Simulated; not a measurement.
**Hybrid functionals on random alloy of the diamond Si-Ge line, x = 0.625 (64 atoms)**

Wanted: a ladder of functionals for random alloy of the diamond Si-Ge line, x = 0.625 (64 atoms) at one geometry.

Calculated with an electronic-structure code; Kohn-Sham DFT, PBE, PAW (set soft_2), plane waves.

Report form: the programs' logs are mostly left out.

## Step 1: Set-up

The cell holds 64 atoms: 24 Si and 40 Ge. Cell: a = 11.302 Å, b = 11.302 Å, c = 11.302 Å, α = 90.0°, β = 90.0°, γ = 90.0°. It derives from Si (diamond Si-Ge) and Ge, repeated 2×2×2. Diamond Si-Ge: 64 atoms, 40 of 64 Si sites given to Ge at random, cell and internal coordinates interpolated linearly between the end members (Vegard's rule); not relaxed, displaced by a Gaussian of 0.02 Å. Lattice constants are starting values near those of PBE.

Before any run, some limits are plain. The host structure and its lattice constant were typed by rule, without a check against the phase diagram. The Brillouin zone is sampled at Γ only, in a cell whose shortest periodic width is 11 Å.

## Step 2: Plane-wave single point

This run is the reference for what follows, at a cutoff of 420 eV.

Input file input.yaml:

```yaml
crystal:
  lattice:
    - [11.30175, 0.0, 0.0]
    - [0.0, 11.30175, 0.0]
    - [0.0, 0.0, 11.30175]
  atoms:
    - { symbol: Si, position: [0.00287, 0.99892, 0.99907] }
    - { symbol: Si, position: [0.1231, 0.12653, 0.12093] }
    - { symbol: Ge, position: [0.00309, 0.24865, 0.25056] }
    - { symbol: Ge, position: [0.12456, 0.37759, 0.37135] }
    - { symbol: Ge, position: [0.24943, 0.99932, 0.25201] }
    - { symbol: Si, position: [0.37305, 0.12469, 0.37345] }
    - { symbol: Ge, position: [0.25007, 0.25103, 0.99805] }
    - { symbol: Ge, position: [0.37703, 0.3766, 0.12589] }
[... 52 atom lines left out ...]
    - { symbol: Ge, position: [0.74775, 0.50055, 0.75089] }
    - { symbol: Si, position: [0.87729, 0.6248, 0.87391] }
    - { symbol: Ge, position: [0.751, 0.75043, 0.5005] }
    - { symbol: Si, position: [0.87487, 0.87705, 0.62565] }
kpoints:
  mp_grid: { grid: [1, 1, 1] }
hamiltonian:
  xc: pbe
scf:
  occupations: { method: fixed }
output:
  forces: true
  stress: true
  populations: true
  dos:
    method: { smearing: { sigma: 0.08 } }
    de: 0.1
    projected: { site_lists: { Ge: [Ge], Si: [Si] } }
  eigenvalues: true
  write_density: true
  write_potential: true
  volumetric_format: npy
```

Launch:

```console
dft run input.yaml --threads 4 --pin off --max-ram 8192MiB --backend cpu --events-out ev --progress --plain --runs-dir out
```

The job ended after 25 s (4 threads of Arm Neoverse V1, shared host; peak memory 1.8 GiB; 98 s of CPU time).

Read from the output:

* free energy: -187048.6734 eV
* free energy per atom: -2922.6355 eV/atom
* SCF cycles: 9
* pressure: -0.1026 GPa
* r.m.s. force component: 0.3859 eV/Å
* longest force: 1.531 eV/Å
* Fermi energy: 7.367 eV
* gap (highest filled to lowest empty level): 0.3545 eV
* spilling of the projection: 0.002449

The r.m.s. force component of 0.39 eV/Å and the pressure of -0.10 GPa set the scale for the differences below.

## Step 3: Functional HSE06

HSE06 mixes in a quarter of exact exchange at short range, which counters self-interaction, at a higher cost.

This step: Kohn-Sham DFT, HSE06, PAW (set soft_2), plane waves.

input.yaml: that of step 2 with these lines changed.

```diff
@@ -10,3 +10,3 @@
 hamiltonian:
-  xc: pbe
+  xc: hse06
 scf:
@@ -22,4 +22 @@
   eigenvalues: true
-  write_density: true
-  write_potential: true
-  volumetric_format: npy
```

It took 8.3 min on 4 threads; peak memory 4.4 GiB.

The program notes that the exchange threshold is loose for the stress and the SCF threshold is loose for the stress.

Forces differ from the reference by 22 meV/Å r.m.s., 5.7 % of their size; the pressure by -2.1 GPa and the gap by +0.71 eV. It took 8.3 min and 26 cycles; the reference's time can't be set against it, since the two runs asked for unlike analyses.

Read from the output:

| Quantity | Value |
| --- | --- |
| free energy | -187096.0263 eV |
| free energy per atom | -2923.3754 eV/atom |
| SCF cycles | 26 |
| pressure | -2.252 GPa |
| r.m.s. force component | 0.3888 eV/Å |
| longest force | 1.563 eV/Å |
| Fermi energy | 7.006 eV |
| gap (highest filled to lowest empty level) | 1.062 eV |
| spilling of the projection | 0.002616 |

Length of the force by element:

```csv
element,coordination,atoms,mean length of the force (eV/Å),spread,least,most
Ge,all,40,0.647,0.285,0.195,1.56
Si,all,24,0.553,0.266,0.119,1.06
```

Löwdin charges by element (they lack the spilled electrons, 0.027 e an atom on average):

```csv
element,coordination,atoms,mean charge (e),spread,least,most
Ge,all,40,0.0032,0.0162,-0.0381,0.0348
Si,all,24,0.0661,0.014,0.041,0.0939
```

Charge against the make-up of the first shell:

```csv
Ge neighbours of Ge,atoms,mean charge (e)
0,1,-0.038
1,4,-0.021
2,11,-0.008
3,18,0.009
4,6,0.029
```

States in the cell by windows of 1 eV, zero at the Fermi level; the larger projections on atomic orbitals stand beside the total:

```csv
from (eV),to (eV),total,Ge p,Si p,Ge s,Si s
-10,-9,24.0,5.6,3.0,11.7,3.6
-9,-8,13.2,3.2,2.0,2.5,5.4
-8,-7,6.8,2.9,1.6,1.2,1.0
-7,-6,24.0,7.5,4.6,6.8,5.0
-6,-5,0.0,0.0,0.0,0.0,0.0
-5,-4,46.5,24.5,14.7,3.9,2.9
-4,-3,25.5,15.1,9.6,0.3,0.3
-3,-2,22.9,13.8,8.9,0.0,0.0
-2,-1,41.1,25.7,15.0,0.0,0.0
-1,0,5.2,3.3,1.7,0.0,0.0
0,1,1.6,0.7,0.4,0.4,0.1
1,2,33.2,10.4,7.2,8.1,4.8
2,3,23.6,8.9,6.3,3.8,2.3
3,4,18.4,6.6,4.2,2.2,1.6
4,5,19.1,8.3,6.1,0.2,0.1
```

The curve was stored every 0.100 eV, coarse against its broadening of 0.08 eV, so these counts are rough.

With fixed occupations the program's Fermi level is the highest filled level; weight inside the gap is the broadening of levels at its edges.

Between -26 and -10 eV lie 46 more states.

The stored curve holds about 256 of the 656 electrons; the rest, give or take the few that broadening carries across the Fermi level, lie in deeper levels below its range.

The levels nearest the highest filled one (over half full), pooled over k-points and spins:

```csv
level less the highest filled one (eV),occupation
-1.39,2
-1.36,2
-1.35,2
-0.0698,2
-0.0663,2
0,2
1.06,0
1.09,0
1.20,0
1.24,0
1.26,0
1.29,0
```

## Step 4: Functional r2SCAN (500 eV)

The meta-GGA r2SCAN uses the kinetic energy density as well as the density and its gradient. Besides, the cutoff goes from 420 to 500 eV.

This step: Kohn-Sham DFT, r2SCAN, PAW (set soft_2), plane waves.

input.yaml: that of step 3 with these lines changed.

```diff
@@ -10,3 +10,3 @@
 hamiltonian:
-  xc: hse06
+  xc: r2scan
 scf:
```

The job ended after 63 s (4 threads; peak memory 4.2 GiB; 4 min of CPU time).

Forces differ from the reference by 28 meV/Å r.m.s., 7.1 % of their size; the pressure by -2.4 GPa and the gap by +0.28 eV. It took 63 s and 8 cycles; the reference's time can't be set against it, since the two runs asked for unlike analyses.

## Step 5: Functional LDA

LDA has no gradient correction and tends to overbind.

This step: Kohn-Sham DFT, LDA, PAW (set soft_2), plane waves.

input.yaml: that of step 4 with these lines changed.

```diff
@@ -10,3 +10,3 @@
 hamiltonian:
-  xc: r2scan
+  xc: lda
 scf:
```

Elapsed: 21 s, on 4 threads; peak memory 1.7 GiB.

Forces differ from the reference by 52 meV/Å r.m.s., 13 % of their size; the pressure by -4.3 GPa and the gap by -0.15 eV.

## Step 6: Functional PBE0

PBE0 mixes in a quarter of exact exchange at all ranges.

This step: Kohn-Sham DFT, PBE0, PAW (set soft_2), plane waves.

input.yaml: that of step 5 with these lines changed.

```diff
@@ -10,3 +10,3 @@
 hamiltonian:
-  xc: lda
+  xc: pbe0
 scf:
```

Run time: 8.7 min. Hardware: 4 threads; peak memory 4.4 GiB.

Forces differ from the reference by 24 meV/Å r.m.s., 6.1 % of their size; the pressure by -2.4 GPa and the gap by +1.4 eV. It took 8.7 min and 28 cycles; the reference's time can't be set against it, since the two runs asked for unlike analyses.

## Step 7: Functional PBEsol

PBEsol restores the gradient expansion of exchange for slowly varying densities and usually gives shorter bonds in solids than PBE.

This step: Kohn-Sham DFT, PBEsol, PAW (set soft_2), plane waves.

input.yaml: that of step 6 with these lines changed.

```diff
@@ -10,3 +10,3 @@
 hamiltonian:
-  xc: pbe0
+  xc: pbesol
 scf:
```

The job ended after 23 s (4 threads; peak memory 1.8 GiB; 90 s of CPU time).

Forces differ from the reference by 32 meV/Å r.m.s., 8.4 % of their size; the pressure by -2.5 GPa and the gap by -0.075 eV.

## Step 8: Functional B3LYP

B3LYP mixes in a fifth of exact exchange at all ranges, with LYP correlation.

This step: Kohn-Sham DFT, B3LYP, PAW (set soft_2), plane waves.

input.yaml: that of step 7 with these lines changed.

```diff
@@ -10,3 +10,3 @@
 hamiltonian:
-  xc: pbesol
+  xc: b3lyp
 scf:
```

Run time: 7.3 min. Hardware: 4 threads; peak memory 4.4 GiB.

Forces differ from the reference by 20 meV/Å r.m.s., 5.2 % of their size; the pressure by +0.53 GPa and the gap by +1.1 eV. It took 7.3 min and 24 cycles; the reference's time can't be set against it, since the two runs asked for unlike analyses.

## Step 9: A changed input

The input is spoilt on purpose; the run shows how that looks.

This step: Kohn-Sham DFT, PBE, PAW (set soft_2), localised support functions (medium).

input.yaml, the sections that differ from step 8:

```yaml
hamiltonian:
  xc: pbe
scf:
  occupations: { method: fixed }
  eigensolver: { kind: { support_functions: { accuracy: medium, radius: 2.0 } } }
  max_iter: 60
output:
  forces: true
# crystal, kpoints: as in step 8
```

The job ended after 1.6 s (4 threads; peak memory 0.29 GiB).

The program refuses radii under 4.02 Å for these atoms at this level.

## Step 10: All settings compared

Differences are against the plane-wave reference (Kohn-Sham DFT, PBE, PAW (set soft_2), plane waves), whose r.m.s. force component is 0.386 eV/Å. Times are for 4 threads of Arm Neoverse V1, shared host. The reference's time includes grids, which some other runs skip.

```csv
run,"Δ force, r.m.s. (meV/Å)",share of r.m.s. force (%),Δ pressure (GPa),Δ gap (eV),cycles,time,host memory (GiB)
reference,-,-,-,-,9,25 s,1.8
functional HSE06,22.0,5.70,-2.15,0.708,26,8.3 min,4.4
functional r2SCAN (500 eV),27.5,7.13,-2.40,0.275,8,63 s,4.2
functional LDA,51.9,13.4,-4.26,-0.147,9,21 s,1.7
functional PBE0,23.7,6.15,-2.37,1.38,28,8.7 min,4.4
functional PBEsol,32.4,8.39,-2.49,-0.0755,9,23 s,1.8
functional B3LYP,20.0,5.19,0.533,1.10,24,7.3 min,4.4
```

## Step 11: The reference in detail

The comparisons rest on this run, so its electronic structure is set out here.

Length of the force by element:

```csv
element,coordination,atoms,mean length of the force (eV/Å),spread,least,most
Ge,all,40,0.645,0.281,0.180,1.53
Si,all,24,0.549,0.255,0.106,1.02
```

Löwdin charges by element (they lack the spilled electrons, 0.025 e an atom on average):

```csv
element,coordination,atoms,mean charge (e),spread,least,most
Ge,all,40,4.0e-4,0.0179,-0.0462,0.0349
Si,all,24,0.0663,0.0155,0.0382,0.0962
```

Charge against the make-up of the first shell:

```csv
Ge neighbours of Ge,atoms,mean charge (e)
0,1,-0.046
1,4,-0.026
2,11,-0.012
3,18,0.007
4,6,0.029
```

Density of states as counts of states in windows of 1 eV (from the Fermi level), total and the larger projections:

```csv
from (eV),to (eV),total,Ge p,Si p,Ge s,Si s
-14,-13,0.0,0.0,0.0,0.0,0.0
-13,-12,2.0,0.0,0.0,1.5,0.5
-12,-11,12.0,2.0,1.0,7.0,2.0
-11,-10,27.1,4.5,2.6,14.6,5.3
-10,-9,4.9,0.8,0.4,1.1,2.5
-9,-8,30.7,6.9,3.8,13.4,6.5
-8,-7,13.2,4.4,2.6,2.3,3.7
-7,-6,16.9,4.8,3.3,5.9,2.8
-6,-5,7.1,2.4,1.1,1.1,2.5
-5,-4,12.0,3.4,2.1,3.6,2.8
-4,-3,50.8,30.3,18.6,0.8,0.7
-3,-2,19.1,11.6,7.4,0.0,0.0
-2,-1,54.0,33.5,20.1,0.0,0.0
-1,0,5.1,3.2,1.7,0.0,0.0
0,1,28.3,8.3,6.2,7.6,4.1
1,2,16.0,6.0,4.8,2.7,1.4
2,3,32.6,12.8,7.6,4.1,3.4
3,4,16.1,7.5,5.4,0.1,0.1
```

The curve was stored every 0.100 eV, coarse against its broadening of 0.08 eV, so these counts are rough.

With fixed occupations the program's Fermi level is the highest filled level.

Between -25 and -14 eV lie 400 more states.

The levels nearest the highest filled one (over half full), pooled over k-points and spins:

```csv
level less the highest filled one (eV),occupation
-1.29,2
-1.26,2
-1.25,2
-0.0628,2
-0.06,2
0,2
0.354,0
0.374,0
0.506,0
0.611,0
0.658,0
0.677,0
```

(Continued in part 2 of 2.)

[Logs are printed without paths, hosts, clocks, repeated set-up lines and the standing remarks that a program may print on its own settings, such as how far it seeks lower states.]

[Hosts, paths, dates, database ids (printed as entryN), source tags and the programs' standing remarks are cut or masked in the printed files.]
